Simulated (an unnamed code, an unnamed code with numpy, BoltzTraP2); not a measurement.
## TlCuI2 (invented, started as CuAu-ordered zincblende): |S| of electrons against n = N_ionised, fitted and tested on a withheld row

System: TlCuI2 (invented, started as CuAu-ordered zincblende), 1 Cu, 1 Tl and 2 I in the cell, space group P-4m2. Cell as run: a = 4.542, b = 4.542, c = 7.863 Å, angles 90.0, 90.0, 90.0°, 4 atoms. From the study “What limits the mobility in TlCuI2 (invented, started as CuAu-ordered zincblende)”.

Method: DFT PBE, scalar-relativistic, plane waves, PAW (unnamed code). Settings shared by all rows: cutoff 420 eV. The relaxation-time mobilities include in-scattering, computed again from the inputs after a first pass without it. The continuum model cannot tell whether a carrier traps itself on a few atoms, as holes do in many halides and oxides. Two models stand side by side: the polaron model dresses the carrier and counts polar modes alone, while the relaxation-time model keeps the bare mass and adds acoustic and impurity scattering, so their mobilities need not agree. Hellwarth's formula also reads low where kT is well under the phonon energy, by about 3kT/2ħω. These are closed-form models on parabolic, isotropic bands, good for trends.

Parabolic valleys; elastic rates added, polar scattering with in-scattering (Rode's ladder).

Results; the value marked ? is withheld:

| n = N_ionised (cm⁻³) | \|S\| of electrons (μV/K) |
| --- | --- |
| 1.000e15 | 1049 |
| 1.000e16 | 852 |
| 1.000e17 | 656 |
| 1.000e18 | 464 |
| 1.000e19 | ? |
| 1.000e20 | 100 |

What |S| of electrons should the row at n = N_ionised = 1.000e19 cm⁻³ hold? Fit a suitable law to the other rows.

**Law.** For a non-degenerate semiconductor the Seebeck coefficient moves by (k/e) ln 10 = 198 μV/K for each decade of carriers, a straight line in log10 n. Only rows with |S| over 200 μV/K (a picked bound, near the onset of degeneracy) and past any maximum of |S| are used. In symbols, S = c0 + c1 log10 n, with |S| of electrons in μV/K.

**Fit.** Least squares on 4 rows: the means are 16.5 for log10 n and 755.25 for the value; the sums about the means are Sxx = 5 and Sxy = -975.5. So c1 = Sxy/Sxx = -195.1 and c0 = 755.25 − c1 × 16.5 = 3974.4.

```csv
n = N_ionised (cm⁻³),log10 n,computed,fit,computed − fit
1.000e15,15,1049,1047.9,1.1
1.000e16,16,852,852.8,-0.8
1.000e17,17,656,657.7,-1.7
1.000e18,18,464,462.6,1.4
```

The slope is -195 μV/K a decade, 98 % of the non-degenerate 198.

**Prediction.** At n = N_ionised = 1.000e19 cm⁻³, log10 n = 19, so the law predicts 267.5 μV/K. The computed value is 270 μV/K, 2.5 above the prediction (0.9 % of it). The row lies beyond the fitted rows, so this is an extrapolation. The miss is 1.9 times the rms residual of the fit, 1.3.

Wall times in the study that this comes from, which may hold more runs than are used here (TlCuI2, 4 atoms), all on 2 threads of Arm Neoverse V2, shared host:

| program | run | level | k-mesh | cutoff | dense mesh | runs | wall time |
| --- | --- | --- | --- | --- | --- | --- | --- |
| unnamed code | SCF | PBE | 4×4×4 | 420 eV | – | 1 | 3.7 s |
| unnamed code | cell relaxation | PBE | 4×4×4 | 420 eV | – | 1 | 47 s |
| unnamed code | cell relaxation | PBE | 6×6×4 | 420 eV | – | 2 | 27 to 34 s each |
| unnamed code | SCF, dense-mesh levels and bands, from a saved state | PBE | 6×6×4 | 420 eV | 14×14×8 | 1 | 58 s |
| unnamed code | SCF and states at listed k-points, from a saved state | PBE | 6×6×4 | 420 eV | – | 1 | 71 s |
| BoltzTraP2 | BoltzTraP2 interpolation and integration | PBE | – | – | 14×14×8 | 1 | 5.1 s |
| unnamed code | relaxation of atoms and states at listed k-points | PBE | 6×6×4 | 420 eV | – | 6 | 18 to 53 s each |
| unnamed code | DFPT phonons | PBE | 6×6×4 | 420 eV | – | 1 | 4.4 min |
| unnamed code | SCF | PBE, spin-orbit | 6×6×4 | 420 eV | – | 1 | 71 s |
| unnamed code | SCF, dense-mesh levels and bands, from a saved state | PBE, spin-orbit | 6×6×4 | 420 eV | 12×12×8 | 1 | 5.9 min |
| unnamed code | SCF and states at listed k-points, from a saved state | PBE, spin-orbit | 6×6×4 | 420 eV | – | 3 | 1.8 to 8.2 min each |
| BoltzTraP2 | BoltzTraP2 interpolation and integration | PBE, spin-orbit | – | – | 12×12×8 | 1 | 3.5 s |

[Launcher and loader lines and one remark on files are left out of these logs.]

[Logs are printed without paths, hosts, clocks, repeated set-up lines and the standing remarks that a program may print on its own settings, such as how far it seeks lower states.]

[Hosts, paths, dates, database ids (printed as entryN), source tags and the programs' standing remarks are cut or masked in the printed files.]
